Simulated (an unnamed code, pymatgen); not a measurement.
# Li2TiBr4: diffraction from a script

Wanted: positions, intensities and indices of the lines of Li2TiBr4. A made-up structure: cell and coordinates come from a PBEsol relaxation of a made-up starting structure.

Library: pymatgen 2026.9.24; kinematic powder X-ray diffraction, neutral independent atoms without anomalous dispersion, Lorentz-polarisation factor of an unpolarised beam without monochromator. For the neutron runs: kinematic powder neutron diffraction, constant wavelength, bound coherent scattering lengths of natural elements, Lorentz factor 1/(sin² θ cos θ), nuclear scattering alone.

## Run 1: X-rays of λ = 0.7293 Å

Contents of sample.cif:

```cif
data_sample
_cell_length_a 7.82453
_cell_length_b 10.84564
_cell_length_c 3.57040
_cell_angle_alpha 90.0000
_cell_angle_beta 90.0000
_cell_angle_gamma 90.0000
_space_group_name_H-M_alt 'Cmmm'
_space_group_IT_number 65
loop_
_space_group_symop_operation_xyz
  'x,y,z'
  '-x,-y,-z'
  '-x,-y,z'
  'x,y,-z'
  'x,-y,-z'
  '-x,y,z'
  '-x,y,-z'
  'x,-y,z'
  'x+1/2,y+1/2,z'
  '-x+1/2,-y+1/2,-z'
  '-x+1/2,-y+1/2,z'
  'x+1/2,y+1/2,-z'
  'x+1/2,-y+1/2,-z'
  '-x+1/2,y+1/2,z'
  '-x+1/2,y+1/2,-z'
  'x+1/2,-y+1/2,z'
loop_
_atom_site_label
_atom_site_type_symbol
_atom_site_fract_x
_atom_site_fract_y
_atom_site_fract_z
_atom_site_occupancy
  Br1 Br 0.500000 0.25737 0.000000 1
  Br2 Br 0.24541 0.000000 0.500000 1
  Ti1 Ti 0.000000 0.000000 0.000000 1
  Li1 Li 0.250000 0.250000 0.500000 1
```

Contents of run.py:

```python
from pymatgen.analysis.diffraction.xrd import XRDCalculator
from pymatgen.io.cif import CifParser

s = CifParser("sample.cif", occupancy_tolerance=1.01).parse_structures(primitive=False)[0]
print(s.composition.formula, "|", len(s), "sites | density %.3f g/cm^3" % s.density)
calc = XRDCalculator(wavelength=0.7293, debye_waller_factors={"Br": 0.74, "Ti": 0.93, "Li": 1.46})
pat = calc.get_pattern(s, two_theta_range=(2, 25))
print("two_theta,d_spacing,intensity,reflections")
for tt, d, i, hkls in zip(pat.x, pat.d_hkls, pat.y, pat.hkls):
    if i < 0.1:
        continue
    print(f"{tt:.3f},{d:.4f},{i:.2f}," + " ".join("(" + " ".join(map(str, h["hkl"])) + ")x%d" % h["multiplicity"] for h in hkls))
```

```console
$ python run.py
```

```text
Li4 Ti2 Br8 | 14 sites | density 4.180 g/cm^3
two_theta,d_spacing,intensity,reflections
6.589,6.3455,22.36,(1 1 0)x4
7.711,5.4228,3.04,(0 2 0)x2
10.696,3.9123,1.37,(2 0 0)x2
11.724,3.5704,1.07,(0 0 1)x2
12.759,3.2818,1.08,(1 3 0)x4
13.199,3.1728,80.46,(2 2 0)x4
13.460,3.1117,5.40,(1 1 1)x8
14.047,2.9821,68.55,(0 2 1)x4
15.458,2.7114,53.31,(0 4 0)x2
15.895,2.6372,100.00,(2 0 1)x4
16.535,2.5359,0.99,(3 1 0)x4
17.360,2.4162,0.40,(1 3 1)x8
17.689,2.3717,1.39,(2 2 1)x8
18.835,2.2285,0.48,(2 4 0)x4
19.444,2.1593,0.43,(0 4 1)x4
20.093,2.0903,2.70,(1 5 0)x4
20.317,2.0675,3.07,(3 1 1)x8
21.487,1.9561,20.66,(4 0 0)x2
22.243,1.8905,73.53,(2 4 1)x8
22.860,1.8401,0.29,(4 2 0)x4
23.118,1.8198,0.61,(3 3 1)x8
23.276,1.8076,0.19,(0 6 0)x2
23.325,1.8039,2.67,(1 5 1)x8
23.573,1.7852,15.57,(0 0 2)x2
24.502,1.7185,1.23,(1 1 2)x8
24.545,1.7155,0.24,(4 0 1)x4
24.837,1.6957,0.23,(0 2 2)x4
```

It took 1.3 s on 4 threads of AMD EPYC 7B13 (Zen 3), on a shared host, peak memory 0.2 GiB.

27 lines are printed; the strongest is 201 at 15.89° (d = 2.637 Å).

## Run 2: X-rays of λ = 0.7293 Å

Changes to sample.cif:

```diff
@@ -37 +37 @@
-  Ti1 Ti 0.000000 0.000000 0.000000 1
+  Ti1 Ti 0.000000 0.000000 0.000000 0.95
```

```console
$ python run.py
```

```text
Li4 Ti1.9 Br8 | 14 sites | density 4.154 g/cm^3
two_theta,d_spacing,intensity,reflections
6.589,6.3455,20.86,(1 1 0)x4
7.711,5.4228,2.70,(0 2 0)x2
10.696,3.9123,1.22,(2 0 0)x2
11.724,3.5704,0.95,(0 0 1)x2
12.759,3.2818,0.93,(1 3 0)x4
13.199,3.1728,82.91,(2 2 0)x4
13.460,3.1117,4.97,(1 1 1)x8
14.047,2.9821,70.62,(0 2 1)x4
15.458,2.7114,53.30,(0 4 0)x2
15.895,2.6372,100.00,(2 0 1)x4
16.535,2.5359,0.89,(3 1 0)x4
17.360,2.4162,0.31,(1 3 1)x8
17.689,2.3717,1.24,(2 2 1)x8
18.835,2.2285,0.43,(2 4 0)x4
19.444,2.1593,0.38,(0 4 1)x4
20.093,2.0903,2.60,(1 5 0)x4
20.317,2.0675,2.90,(3 1 1)x8
21.487,1.9561,20.67,(4 0 0)x2
22.243,1.8905,73.55,(2 4 1)x8
22.860,1.8401,0.25,(4 2 0)x4
23.118,1.8198,0.54,(3 3 1)x8
23.276,1.8076,0.17,(0 6 0)x2
23.325,1.8039,2.55,(1 5 1)x8
23.573,1.7852,15.58,(0 0 2)x2
24.502,1.7185,1.15,(1 1 2)x8
24.545,1.7155,0.22,(4 0 1)x4
24.837,1.6957,0.20,(0 2 2)x4
```

It took 1.3 s on 4 threads of AMD EPYC 7B13 (Zen 3), on a shared host, peak memory 0.2 GiB.

27 lines are printed; the strongest is 201 at 15.89° (d = 2.637 Å), with vacancies on the Ti site 3, x = 0.05.

## Run 3: X-rays of λ = 0.7293 Å

Changes to sample.cif:

```diff
@@ -37 +37 @@
-  Ti1 Ti 0.000000 0.000000 0.000000 0.95
+  Ti1 Ti 0.000000 0.000000 0.000000 0.85
```

```console
$ python run.py
```

```text
Li4 Ti1.7 Br8 | 14 sites | density 4.101 g/cm^3
two_theta,d_spacing,intensity,reflections
6.589,6.3455,17.96,(1 1 0)x4
7.711,5.4228,2.06,(0 2 0)x2
10.696,3.9123,0.93,(2 0 0)x2
11.724,3.5704,0.73,(0 0 1)x2
12.759,3.2818,0.65,(1 3 0)x4
13.199,3.1728,88.01,(2 2 0)x4
13.460,3.1117,4.13,(1 1 1)x8
14.047,2.9821,74.96,(0 2 1)x4
15.458,2.7114,53.29,(0 4 0)x2
15.895,2.6372,100.00,(2 0 1)x4
16.535,2.5359,0.70,(3 1 0)x4
17.360,2.4162,0.17,(1 3 1)x8
17.689,2.3717,0.95,(2 2 1)x8
18.835,2.2285,0.32,(2 4 0)x4
19.444,2.1593,0.28,(0 4 1)x4
20.093,2.0903,2.38,(1 5 0)x4
20.317,2.0675,2.57,(3 1 1)x8
21.487,1.9561,20.68,(4 0 0)x2
22.243,1.8905,73.60,(2 4 1)x8
22.860,1.8401,0.19,(4 2 0)x4
23.118,1.8198,0.42,(3 3 1)x8
23.276,1.8076,0.14,(0 6 0)x2
23.325,1.8039,2.31,(1 5 1)x8
23.573,1.7852,15.59,(0 0 2)x2
24.502,1.7185,0.99,(1 1 2)x8
24.545,1.7155,0.17,(4 0 1)x4
24.837,1.6957,0.16,(0 2 2)x4
```

It took 1.3 s on 4 threads of AMD EPYC 7B13 (Zen 3), with other jobs on the host, peak memory 0.2 GiB.

27 lines are printed; the strongest is 201 at 15.89° (d = 2.637 Å), with vacancies on the Ti site 3, x = 0.15.

## Run 4: X-rays of λ = 0.7293 Å

Changes to sample.cif:

```diff
@@ -37 +37 @@
-  Ti1 Ti 0.000000 0.000000 0.000000 0.85
+  Ti1 Ti 0.000000 0.000000 0.000000 0.7
```

```console
$ python run.py
```

```text
Li4 Ti1.4 Br8 | 14 sites | density 4.023 g/cm^3
two_theta,d_spacing,intensity,reflections
6.589,6.3455,13.91,(1 1 0)x4
7.711,5.4228,1.25,(0 2 0)x2
10.696,3.9123,0.57,(2 0 0)x2
11.724,3.5704,0.44,(0 0 1)x2
12.759,3.2818,0.32,(1 3 0)x4
13.199,3.1728,96.21,(2 2 0)x4
13.460,3.1117,2.99,(1 1 1)x8
14.047,2.9821,81.92,(0 2 1)x4
15.458,2.7114,53.27,(0 4 0)x2
15.895,2.6372,100.00,(2 0 1)x4
16.535,2.5359,0.45,(3 1 0)x4
17.689,2.3717,0.58,(2 2 1)x8
18.835,2.2285,0.18,(2 4 0)x4
19.444,2.1593,0.16,(0 4 1)x4
20.093,2.0903,2.07,(1 5 0)x4
20.317,2.0675,2.10,(3 1 1)x8
21.487,1.9561,20.70,(4 0 0)x2
22.243,1.8905,73.67,(2 4 1)x8
22.860,1.8401,0.12,(4 2 0)x4
23.118,1.8198,0.26,(3 3 1)x8
23.325,1.8039,1.97,(1 5 1)x8
23.573,1.7852,15.62,(0 0 2)x2
24.502,1.7185,0.77,(1 1 2)x8
24.545,1.7155,0.10,(4 0 1)x4
```

Run time: 1.3 s on 4 threads of AMD EPYC 7B13 (Zen 3) (shared host), peak memory 0.2 GiB.

24 lines are printed; the strongest is 201 at 15.89° (d = 2.637 Å), with vacancies on the Ti site 3, x = 0.3.

## Run 5: neutrons of λ = 1.594 Å

Changes to sample.cif:

```diff
@@ -37 +37 @@
-  Ti1 Ti 0.000000 0.000000 0.000000 0.7
+  Ti1 Ti 0.000000 0.000000 0.000000 1
```

File run.py:

```python
from pymatgen.analysis.diffraction.neutron import NDCalculator
from pymatgen.io.cif import CifParser

s = CifParser("sample.cif", occupancy_tolerance=1.01).parse_structures(primitive=False)[0]
print(s.composition.formula, "|", len(s), "sites | density %.3f g/cm^3" % s.density)
calc = NDCalculator(wavelength=1.594, debye_waller_factors={"Br": 0.9, "Ti": 0.96, "Li": 1.59})
pat = calc.get_pattern(s, two_theta_range=(5, 55))
print("two_theta,d_spacing,intensity,reflections")
for tt, d, i, hkls in zip(pat.x, pat.d_hkls, pat.y, pat.hkls):
    if i < 0.1:
        continue
    print(f"{tt:.3f},{d:.4f},{i:.2f}," + " ".join("(" + " ".join(map(str, h["hkl"])) + ")x%d" % h["multiplicity"] for h in hkls))
```

```console
$ python run.py
```

```text
Li4 Ti2 Br8 | 14 sites | density 4.180 g/cm^3
two_theta,d_spacing,intensity,reflections
14.431,6.3455,2.01,(1 1 0)x4
28.110,3.2818,2.21,(1 3 0)x4
29.097,3.1728,100.00,(2 2 0)x4
29.682,3.1117,1.67,(1 1 1)x8
31.003,2.9821,88.28,(0 2 1)x4
34.188,2.7114,12.15,(0 4 0)x2
35.181,2.6372,23.47,(2 0 1)x4
36.636,2.5359,0.85,(3 1 0)x4
38.520,2.4162,3.19,(1 3 1)x8
44.271,2.1152,1.57,(3 3 0)x4
45.349,2.0675,0.19,(3 1 1)x8
48.088,1.9561,6.40,(4 0 0)x2
49.869,1.8905,23.52,(2 4 1)x8
51.947,1.8198,0.94,(3 3 1)x8
53.032,1.7852,5.38,(0 0 2)x2
```

Run time: 1.3 s on 4 threads of AMD EPYC 7B13 (Zen 3), with other jobs on the host, peak memory 0.2 GiB.

15 lines are printed; the strongest is 220 at 29.10° (d = 3.173 Å).

**Reading.** The cell of run 1 is orthorhombic, Cmmm. All indices obey h+k=2n, so the lattice is C-centred (C). The space group sets no further condition on zones or rows. Absences alone leave C222, Cmm2, C2mm, Cm2m and Cmmm; intensities must choose among them.

[Logs are printed without paths, hosts, clocks, repeated set-up lines and the standing remarks that a program may print on its own settings, such as how far it seeks lower states.]

[A formula made up here can match a known compound.]
